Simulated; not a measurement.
# λ, α²F and ρ(T) of AlZn in the L11 ordering

How good a conductor is AlZn in the L11 ordering when only phonons scatter, and how much computing does the answer need?

Program: an electronic-structure code. Level of theory: DFT LDA, scalar-relativistic, plane waves, PAW. Results are calculated unless marked as measured.

The structure was built from a prototype and need not be the compound's stable phase.

**1. The structure**

Symmetry: R-3m, No. 166, trigonal system. The conventional cell has a = 2.821 Å, b = 2.821 Å, c = 13.818 Å, α = 90.00°, β = 90.00°, γ = 120.00°. Nearest to Al lie 6 Zn at 2.82 Å and 6 Al at 2.82 Å. Nearest to Zn lie 6 Al at 2.82 Å and 6 Zn at 2.82 Å. Farther neighbours are not listed.

Structure file:

```cif
data_structure
_symmetry_space_group_name_H-M 'R-3m:H'
_symmetry_Int_Tables_number 166
_cell_length_a 2.8206
_cell_length_b 2.8206
_cell_length_c 13.8178
_cell_angle_alpha 90.000
_cell_angle_beta 90.000
_cell_angle_gamma 120.000
_cell_volume 95.20
loop_
_atom_site_label
_atom_site_type_symbol
_atom_site_symmetry_multiplicity
_atom_site_Wyckoff_symbol
_atom_site_fract_x
_atom_site_fract_y
_atom_site_fract_z
_atom_site_occupancy
Al1 Al 3 a 0.00000 0.00000 0.00000 1
Zn1 Zn 3 b 0.66667 0.33333 0.83333 1
```

**2. Relaxation**

The structure is brought to rest under this functional.

Input file input.yaml:

```yaml
crystal:
  lattice:
    - [3.98887, 1.99443, 1.99443]
    - [1.99443, 3.98887, 1.99443]
    - [1.99443, 1.99443, 3.98887]
  atoms:
    - { symbol: Al, position: [0.0, 0.0, 0.0] }
    - { symbol: Zn, position: [0.5, 0.5, 0.5] }
kpoints:
  mp_grid: { grid: [12, 12, 12] }
hamiltonian:
  xc: lda
scf:
  occupations: { method: gaussian, width: 0.1 }
output:
  forces: true
  stress: true
  eigenvalues: true
relax:
  adjacent_minimum: "off"
  f_tol: 0.005
  max_steps: 80
  cell: { stress_tol: 0.05 }
```

Started as:

```console
$ dft run input.yaml --threads 4 --pin off --max-ram 8192MiB --backend cpu --events-out ev --progress --plain --runs-dir out
```

Numbers of over 12 decimals in the logs are rounded to 6 here.

The program printed:

```text
basis.fft_grid_basis auto: the FFT boxes are laid along the combinations [[1, 0, -1], [0, 1, -1], [0, 0, 1]] of the cell's own vectors, 2.821, 2.821 and 4.885 Å long. The dense box has 20×20×36 points. Along the cell's own vectors, as sized, it would have 36×36×36, 3.24 times as many. Of the 12 symmetry operations that the crystal satisfies within crystal.symmetry.tolerance (time reversal apart; of a slab, those that [...]
Engine: dft, aarch64-unknown-linux-gnu
Pseudopotentials: kind: paw
Pseudopotential: Al, paw, valence charge 3, recommended cutoff 420 eV (normal), Al.paw
Pseudopotential: Zn, paw, valence charge 12, recommended cutoff 420 eV (normal), Zn.paw
Functional definition: SPW92
  exchange = slater_x
  correlation = pw_c
Crystal: 2 atoms, lattice volume = 31.734 Å³
Basis set: ecut = 420 eV, 633 PW (Γ), FFT grids on a1−a3, a2−a3, a3
Bands: 12, of which v1, the nominal top of the filled ones, is band 8 counted from 1 (7 counted from 0)
Symmetry: 12 space group operations
Space group: R-3m (ITA 166), of the structure as read, at distance tolerance 3.2e-5 Å
k-points: 189 of 1728
Non-local potential: Al, projectors of the file, l = 0: 2, l = 1: 2, l = 2: 1
Non-local potential: Zn, projectors of the file, l = 0: 2, l = 1: 2, l = 2: 3, l = 3: 1
PAW form: soft (Blöchl's): semilocal exchange-correlation on the pseudo side does not see the compensation charge
PAW frozen core: Al, regenerated for the run's functional, and the local potential with it (the file was generated under x = pbe(κ = 0.804, μ = 0.219515), c = pbe(β = 0.066725))
PAW frozen core: Zn, regenerated for the run's functional, and the local potential with it (the file was generated under x = pbe(κ = 0.804, μ = 0.219515), c = pbe(β = 0.066725))
PAW one-centre angular grid: Al, 110 points (default); XC on 64 Gauss nodes
PAW one-centre angular grid: Zn, 590 points (default); XC on 64 Gauss nodes
Initial density: superposition of atomic densities (neutral atoms: chi_scale 0, normalization atom), corrected by the library's trained network
Initial wavefunctions: pseudopotential atomic-orbital guess
Functional: x = slater, c = lda
SCF iter   1: F=—  HF=-3759.044951 eV  |F-HF|=—  |Δ(HF+E_count)|=         —  Δρ=4.24e-3  dr2=1.12e-2  ethr=1.77e-3  ⟨swp⟩=5.0  Hψ=13269  notcnv=0
preconditioner: auto → none  [metal: Δε(μ)=0.017 eV  Ē_g=12.028 eV  σ=0.100 eV  W_gap=0.09  n_scr=2 (ndim 8)  ℏωp=25.5 eV  f_vac=0.000  D(μ)=1.07/eV (n_scr^D=2)  sad-step TF]
SCF iter   2: F=—  HF=-3759.042660 eV  |F-HF|=—  |Δ(HF+E_count)|=   2.29e-3  Δρ=2.94e-3  dr2=4.69e-3  ethr=7.47e-5  ⟨swp⟩=1.0  Hψ=3780  notcnv=0
SCF iter   3: F=—  HF=-3759.041978 eV  |F-HF|=—  |Δ(HF+E_count)|=   6.81e-4  Δρ=2.63e-3  dr2=1.46e-3  ethr=3.13e-5  ⟨swp⟩=2.0  Hψ=3422  notcnv=0
SCF iter   4: F=—  HF=-3759.041363 eV  |F-HF|=—  |Δ(HF+E_count)|=   6.16e-4  Δρ=5.94e-4  dr2=5.81e-5  ethr=9.76e-6  ⟨swp⟩=2.0  Hψ=3176  notcnv=0
SCF iter   5: F=—  HF=-3759.041341 eV  |F-HF|=—  |Δ(HF+E_count)|=   2.21e-5  Δρ=2.08e-4  dr2=7.45e-6  ethr=3.87e-7  ⟨swp⟩=2.0  Hψ=3431  notcnv=0
SCF iter   6: F=—  HF=-3759.041341 eV  |F-HF|=—  |Δ(HF+E_count)|=   2.83e-7  Δρ=1.62e-4  dr2=4.49e-6  ethr=4.96e-8  ⟨swp⟩=1.0  Hψ=2199  notcnv=0
SCF iter   7: F=-3759.041340 eV  HF=-3759.041340 eV  |F-HF|=9.17e-8  |Δ(HF+E_count)|=   1.42e-6  Δρ=2.03e-5  dr2=7.51e-8  ethr=6.67e-10  ⟨swp⟩=4.8  Hψ=10183  notcnv=0
SCF 1 converged in 7 iterations: F = -3759.041340 eV  dr2 = 7.51e-8
  greatest PAW one-centre occupation: 0.981 electrons in one spin orbital (limit 2), on the Zn atom at site 1 (counted from 0), in its partial waves of l = 2
relax step   1: F+E_penalty+E_count = -3759.04133958 eV  Δ(F+E_penalty+E_count) = +0.000e0 eV  max|allowed force component| = 8.415e-30 eV/Å  Δτ_max = 0.0000 Å  P = -5.547 GPa  Ω = 31.734 Å³  (7 SCF iters, dr2 threshold 1.00e-7 eV, accepted)
Crystal: 2 atoms, lattice volume = 29.511 Å³
Basis set: ecut = 420 eV, 555 PW (Γ), FFT grids on a1−a3, a2−a3, a3
Initial density: handed on by an earlier stage of this run
Initial wavefunctions: those handed on with the density
iter 1 solved again at ethr=1.91e-4 eV; its pass at ethr=3.10e-3 eV (dr2=2.87e-2 eV) is discarded
SCF iter   1: F=—  HF=-3759.093205 eV  |F-HF|=—  |Δ(HF+E_count)|=         —  Δρ=8.94e-3  dr2=2.89e-2  ethr=1.91e-4  ⟨swp⟩=1.0  Hψ=18294  notcnv=0
preconditioner: auto → none  [metal: Δε(μ)=0.019 eV  Ē_g=12.286 eV  σ=0.100 eV  W_gap=0.11  n_scr=2 (ndim 8)  ℏωp=26.5 eV  f_vac=0.000  D(μ)=1.04/eV (n_scr^D=2)]
SCF iter   2: F=—  HF=-3759.090116 eV  |F-HF|=—  |Δ(HF+E_count)|=   3.09e-3  Δρ=6.24e-3  dr2=1.41e-2  ethr=1.91e-4  ⟨swp⟩=2.0  Hψ=4466  notcnv=0
SCF iter   3: F=—  HF=-3759.084623 eV  |F-HF|=—  |Δ(HF+E_count)|=   5.49e-3  Δρ=1.22e-3  dr2=3.69e-4  ethr=9.43e-5  ⟨swp⟩=2.1  Hψ=5454  notcnv=0  defer=51
SCF iter   4: F=—  HF=-3759.084381 eV  |F-HF|=—  |Δ(HF+E_count)|=   2.42e-4  Δρ=3.02e-4  dr2=2.37e-5  ethr=2.46e-6  ⟨swp⟩=2.8  Hψ=3330  notcnv=0  defer=51
SCF iter   5: F=—  HF=-3759.084367 eV  |F-HF|=—  |Δ(HF+E_count)|=   1.37e-5  Δρ=8.60e-5  dr2=1.14e-6  ethr=1.58e-7  ⟨swp⟩=2.0  Hψ=3482  notcnv=0  defer=51
SCF iter   6: F=-3759.084367 eV  HF=-3759.084367 eV  |F-HF|=9.63e-8  |Δ(HF+E_count)|=   2.34e-7  Δρ=2.52e-5  dr2=1.38e-7  ethr=1.33e-9  ⟨swp⟩=6.0  Hψ=11517  notcnv=0
SCF 2 converged in 6 iterations: F = -3759.084367 eV  dr2 = 1.38e-7
  greatest PAW one-centre occupation: 0.980 electrons in one spin orbital (limit 2), on the Zn atom at site 1 (counted from 0), in its partial waves of l = 2
relax step   2: F+E_penalty+E_count = -3759.08436722 eV  Δ(F+E_penalty+E_count) = -4.303e-2 eV  max|allowed force component| = 7.468e-29 eV/Å  Δτ_max = 0.0000 Å  P = -0.054 GPa  Ω = 29.511 Å³  energy of the carried Pulay correction = +1.036e-3 eV  (6 SCF iters, dr2 threshold 2.00e-7 eV, accepted)
Crystal: 2 atoms, lattice volume = 29.483 Å³
iter 1 solved again at ethr=1.45e-7 eV; its pass at ethr=3.10e-3 eV (dr2=2.18e-5 eV) is discarded
SCF iter   1: F=—  HF=-3759.084710 eV  |F-HF|=—  |Δ(HF+E_count)|=         —  Δρ=2.29e-4  dr2=2.14e-5  ethr=1.45e-7  ⟨swp⟩=2.0  Hψ=17158  notcnv=0
preconditioner: auto → none  [metal: Δε(μ)=0.004 eV  Ē_g=12.464 eV  σ=0.100 eV  W_gap=0.02  n_scr=2 (ndim 8)  ℏωp=26.5 eV  f_vac=0.000  D(μ)=0.97/eV (n_scr^D=2)]
SCF iter   2: F=—  HF=-3759.084705 eV  |F-HF|=—  |Δ(HF+E_count)|=   4.77e-6  Δρ=1.20e-4  dr2=5.33e-6  ethr=1.43e-7  ⟨swp⟩=1.8  Hψ=2511  notcnv=0
SCF iter   3: F=—  HF=-3759.084705 eV  |F-HF|=—  |Δ(HF+E_count)|=   8.97e-7  Δρ=7.51e-5  dr2=1.77e-6  ethr=3.55e-8  ⟨swp⟩=2.0  Hψ=3581  notcnv=0
SCF iter   4: F=-3759.084704 eV  HF=-3759.084704 eV  |F-HF|=7.42e-8  |Δ(HF+E_count)|=   5.83e-7  Δρ=2.21e-5  dr2=7.45e-8  ethr=1.33e-9  ⟨swp⟩=3.1  Hψ=9256  notcnv=0
SCF 3 converged in 4 iterations: F = -3759.084704 eV  dr2 = 7.45e-8
relax step   3: F+E_penalty+E_count = -3759.08470386 eV  Δ(F+E_penalty+E_count) = -3.366e-4 eV  max|allowed force component| = 1.181e-28 eV/Å  Δτ_max = 0.0000 Å  P = +0.049 GPa  Ω = 29.483 Å³  energy of the carried Pulay correction = +1.051e-3 eV  (4 SCF iters, dr2 threshold 2.00e-7 eV, accepted)
[...]
relax step   4: F+E_penalty+E_count = -3759.08514528 eV  Δ(F+E_penalty+E_count) = -4.414e-4 eV  max|allowed force component| = 5.680e-29 eV/Å  Δτ_max = 0.0000 Å  P = +0.051 GPa  Ω = 29.490 Å³  energy of the carried Pulay correction = +1.051e-3 eV  (4 SCF iters, dr2 threshold 2.00e-7 eV, accepted)
[...]
relax step   5: F+E_penalty+E_count = -3759.08292132 eV  Δ(F+E_penalty+E_count) = +2.224e-3 eV  max|allowed force component| = 3.364e-28 eV/Å  Δτ_max = 0.0000 Å  P = +0.179 GPa  Ω = 29.548 Å³  energy of the carried Pulay correction = +1.040e-3 eV  (5 SCF iters, dr2 threshold 2.00e-7 eV, rejected (line search))
[...]
relax step   6: F+E_penalty+E_count = -3759.08537838 eV  Δ(F+E_penalty+E_count) = -2.331e-4 eV  max|allowed force component| = 2.682e-28 eV/Å  Δτ_max = 0.0000 Å  P = -0.046 GPa  Ω = 29.544 Å³  energy of the carried Pulay correction = +1.030e-3 eV  (7 SCF iters, accepted)
[...]
relax step   7: F+E_penalty+E_count = -3759.08541252 eV  Δ(F+E_penalty+E_count) = -3.415e-5 eV  max|allowed force component| = 3.471e-29 eV/Å  Δτ_max = 0.0000 Å  P = +0.001 GPa  Ω = 29.523 Å³  energy of the carried Pulay correction = +1.039e-3 eV  (4 SCF iters, dr2 threshold 6.54e-8 eV, accepted)
Initial wavefunctions: pseudopotential atomic-orbital guess (no wavefunctions were taken with the density)
iter 1 solved again at ethr=6.15e-7 eV; its pass at ethr=3.10e-3 eV (dr2=9.22e-5 eV) is discarded
SCF iter   1: F=—  HF=-3759.084710 eV  |F-HF|=—  |Δ(HF+E_count)|=         —  Δρ=7.08e-5  dr2=3.10e-7  ethr=6.15e-7  ⟨swp⟩=2.2  Hψ=18616  notcnv=0
preconditioner: auto → none  [metal: Δε(μ)=0.028 eV  Ē_g=12.467 eV  σ=0.100 eV  W_gap=0.16  n_scr=2 (ndim 8)  ℏωp=26.5 eV  f_vac=0.000  D(μ)=0.76/eV (n_scr^D=2)]
SCF iter   2: F=—  HF=-3759.084710 eV  |F-HF|=—  |Δ(HF+E_count)|=   4.66e-7  Δρ=5.83e-5  dr2=4.08e-7  ethr=2.07e-9  ⟨swp⟩=2.0  Hψ=3624  notcnv=0
SCF iter   3: F=—  HF=-3759.084710 eV  |F-HF|=—  |Δ(HF+E_count)|=   1.75e-7  Δρ=3.32e-5  dr2=2.95e-7  ethr=2.07e-9  ⟨swp⟩=2.0  Hψ=3631  notcnv=0
SCF iter   4: F=—  HF=-3759.084710 eV  |F-HF|=—  |Δ(HF+E_count)|=   1.33e-7  Δρ=3.47e-6  dr2=3.03e-9  ethr=1.96e-9  ⟨swp⟩=2.0  Hψ=3577  notcnv=0
SCF iter   5: F=—  HF=-3759.084710 eV  |F-HF|=—  |Δ(HF+E_count)|=  3.68e-11  Δρ=1.75e-6  dr2=1.67e-10  ethr=2.02e-11  ⟨swp⟩=1.8  Hψ=2514  notcnv=0
SCF iter   6: F=-3759.084710 eV  HF=-3759.084710 eV  |F-HF|=2.27e-12  |Δ(HF+E_count)|=  3.08e-10  Δρ=1.17e-7  dr2=2.38e-12  ethr=1.00e-12  ⟨swp⟩=3.9  Hψ=9893  notcnv=0
SCF 8 converged in 6 iterations: F = -3759.084710 eV  dr2 = 2.38e-12
relax step   8: F+E_penalty+E_count = -3759.08471032 eV  Δ(F+E_penalty+E_count) = +7.022e-4 eV  max|allowed force component| = 1.893e-29 eV/Å  Δτ_max = 0.0000 Å  P = -0.046 GPa  Ω = 29.523 Å³  stress off target by 4.65e-2 GPa  SCF on the basis re-selected at this cell (its energy is not comparable with the rows above)  (6 SCF iters)
basis re-selected at this cell: Δ(F+E_penalty+E_count) = +7.022e-4 eV, ΔP = -0.047 GPa vs the last step (what re-selecting the basis moved, of the pressure what is left beyond the Pulay correction that the steps carried, after the strain that the cell walked since its last selection, with what the two solves' SCF thresholds leave and, on support functions, any second-order correction that the steps lacked; it is no m [...]
SCF converged after 6 iterations
Free energy (F): -3759.084710 eV
Harris-Foulkes:  -3759.084710 eV  (|F-HF|=2.27e-12)
Internal energy: -3759.080912 eV  (E = F + TS)
E sigma→0 (E₀):  -3759.082811 eV
Entropy (-TS):   -0.003799 eV (-1.899 meV/atom)
Fermi energy:    10.244821 eV
--- Per-component energies (eV) ---
  E_band       = 51.169506
  E_kinetic    = 156.103635
  E_local      = -1929.536176  (includes V_loc(G=0)·N_el)
  E_nonlocal   = 623.503544
  E_hartree    = 840.619438
  E_xc         = -176.525118
  E_vxc        = -84.869277  (∫ρ·V_xc dr)
  E_paw        = -2195.521530  (= ΣΔE_a)
  E_vpaw       = -395.270669  (= ΣTr[D̂ρ^β])
  E_aug_tail   = -0.000351  (compensation charges beyond the density's cutoff)
  E_ewald      = -1079.337211
  E_core_change = 1.612858  (= ΣΔE_core)
  E_smearing   = -0.003799  (= −TS)
  E_closure    = -0.000000  (closes the sum)
  Σ components = -3759.084710   (vs F -3759.084710, Δ=0.00e0)
--- Forces (eV/Å), atoms counted from 1 ---
  atom   1  Al    -0.00000000    -0.00000000     0.00000000
  atom   2  Zn    -0.00000000    -0.00000000     0.00000000
  max |Σ_I F_I| component: 6.31e-29 eV/Å
--- Stress (GPa, compression-positive) ---
       -0.046313       0.000143       0.000143
        0.000143      -0.046313       0.000143
        0.000143       0.000143      -0.046313
  P = ⅓ Tr σ = -0.0463 GPa (-0.463 kbar)
--- Band table (eV; the first three rows and the last of 189) ---
  k-point 0: bands = [... 4 lower, 2.6618, 2.6618, 5.8561, 6.8119, 23.4602, 23.4602, 23.7829, 23.7829]
  k-point 1: bands = [... 4 lower, 2.5847, 2.6535, 5.9516, 7.1066, 20.6739, 22.0723, 23.3146, 24.2348]
  k-point 2: bands = [... 4 lower, 2.4479, 2.6312, 6.2625, 7.9249, 17.3289, 20.8220, 20.8429, 22.2916]
  k-point 188: bands = [... 4 lower, 2.2910, 2.6649, 2.6649, 14.3601, 15.6980, 22.7400, 22.7400, 24.1002]
--- Relaxed structure (7 steps of the walk, 6 accepted, 1 SCFs on fresh bases) ---
  F+E_penalty+E_count = -3759.08471032 eV   max|allowed force component| = 1.893e-29 eV/Å   (the final SCF, on the basis selected at the relaxed cell)
  cell:  # Å, volume = 29.5230 Å³
    - [3.919449, 1.985000, 1.985000]
    - [1.985000, 3.919449, 1.985000]
    - [1.985000, 1.985000, 3.919449]
  atoms:
    - { symbol: Al, position: [0, 0, 0] }
    - { symbol: Zn, position: [0.5, 0.5, 0.5] }
```

Wall time 11 s (4 threads of Arm Neoverse V1, shared host); peak memory 0.38 GiB; 41 s of CPU time.

Relaxation path:

```tsv
step	energy less that of the first step (eV)	largest force component (eV/Å)	pressure (GPa)	volume (Å³)
1	0.0000	0.0000	-5.55	31.73
2	-0.0430	0.0000	-0.05	29.51
3	-0.0434	0.0000	0.05	29.48
4	-0.0438	0.0000	0.05	29.49
5	-0.0416	0.0000	0.18	29.55
6	-0.0440	0.0000	-0.05	29.54
7	-0.0441	0.0000	0.00	29.52
8*	-0.0434	0.0000	-0.05	29.52
```

Relaxation steps marked * repeat the geometry before them on a plane-wave basis chosen anew for their cell, so energy and pressure can jump there. Relaxation step 5 was tried and not accepted.

Forces are held to the 12 operations that the run works with; a distortion that breaks them can't arise in this run.

```tsv
conventional cell, symmetrised	before	after	change
a (Å)	2.821	2.736	-3.0 %
b (Å)	2.821	2.736	-3.0 %
c (Å)	13.818	13.665	-1.1 %
volume (Å³/atom)	15.87	14.76	-7.0 %
```

Final coordinates:

```xyz
2
Lattice="3.9194 1.9850 1.9850 1.9850 3.9194 1.9850 1.9850 1.9850 3.9194" Properties=species:S:1:pos:R:3 pbc="T T T"
Al    0.0000    0.0000    0.0000
Zn    3.9447    3.9447    3.9447
```

Numbers from this step:

| Item | Value |
| --- | --- |
| pressure | -0.04631 GPa |
| volume per atom | 14.76 Å³ |
| metallic on mesh | yes |
| gap on the k-mesh | 0 eV |

The largest force is now zero by symmetry and the largest stress component 0.046 GPa.

**3. Relaxing tightly for phonons**

No force is left; the cell is relaxed once more with another smearing and tight thresholds.

input.yaml, the sections that differ from step 2:

```yaml
crystal:
  lattice:
    - [3.9194490643, 1.9850002526, 1.9850002526]
    - [1.9850002526, 3.9194490643, 1.9850002526]
    - [1.9850002526, 1.9850002526, 3.9194490643]
  atoms:
    - { symbol: Al, position: [0.0, 0.0, 0.0] }
    - { symbol: Zn, position: [0.5, 0.5, 0.5] }
scf:
  occupations: { method: methfessel_paxton, width: 0.2 }
relax:
  adjacent_minimum: "off"
  f_tol: 0.001
  max_steps: 60
  cell: { stress_tol: 0.01 }
# kpoints, hamiltonian, output: as in step 2
```

The program printed:

```text
[the first part of the log is left out]
  E_xc         = -176.535470
  E_vxc        = -84.882061  (∫ρ·V_xc dr)
  E_paw        = -2195.510659  (= ΣΔE_a)
  E_vpaw       = -395.251520  (= ΣTr[D̂ρ^β])
  E_aug_tail   = -0.000352  (compensation charges beyond the density's cutoff)
  E_ewald      = -1079.735272
  E_core_change = 1.612858  (= ΣΔE_core)
  E_smearing   = -0.000516  (= −TS)
  E_closure    = -0.000000  (closes the sum)
  Σ components = -3759.082882   (vs F -3759.082882, Δ=0.00e0)
[...]
--- Stress (GPa, compression-positive) ---
       -0.001538      -0.000097      -0.000097
       -0.000097      -0.001538      -0.000097
       -0.000097      -0.000097      -0.001538
  P = ⅓ Tr σ = -0.0015 GPa (-0.015 kbar)
--- Band table (eV; the first three rows and the last of 189) ---
[...]
--- Relaxed structure (4 steps of the walk, 4 accepted, 1 SCFs on fresh bases) ---
[...]
cell:  # Å, volume = 29.5072 Å³
    - [3.917766, 1.983183, 1.983183]
    - [1.983183, 3.917766, 1.983183]
    - [1.983183, 1.983183, 3.917766]
  atoms:
    - { symbol: Al, position: [0, 0, 0] }
    - { symbol: Zn, position: [0.500000, 0.500000, 0.500000] }
```

Elapsed: 6.2 s, on 4 threads; peak memory 0.38 GiB; 22 s of CPU time.

Little changed from the start: no atom moved by 0.005 Å and no cell edge by 0.1 %.

This step gave:

```
pressure        : -0.001538 GPa
volume per atom : 14.75 Å³
```

The largest force is now zero by symmetry and the largest stress component 0.0015 GPa, small enough for phonons.

[end of part 1 of 4]

[Logs are printed without paths, hosts, clocks, repeated set-up lines and the standing remarks that a program may print on its own settings, such as how far it seeks lower states.]

[Hosts, paths, dates, database ids (printed as entryN), source tags and the programs' standing remarks are cut or masked in the printed files.]
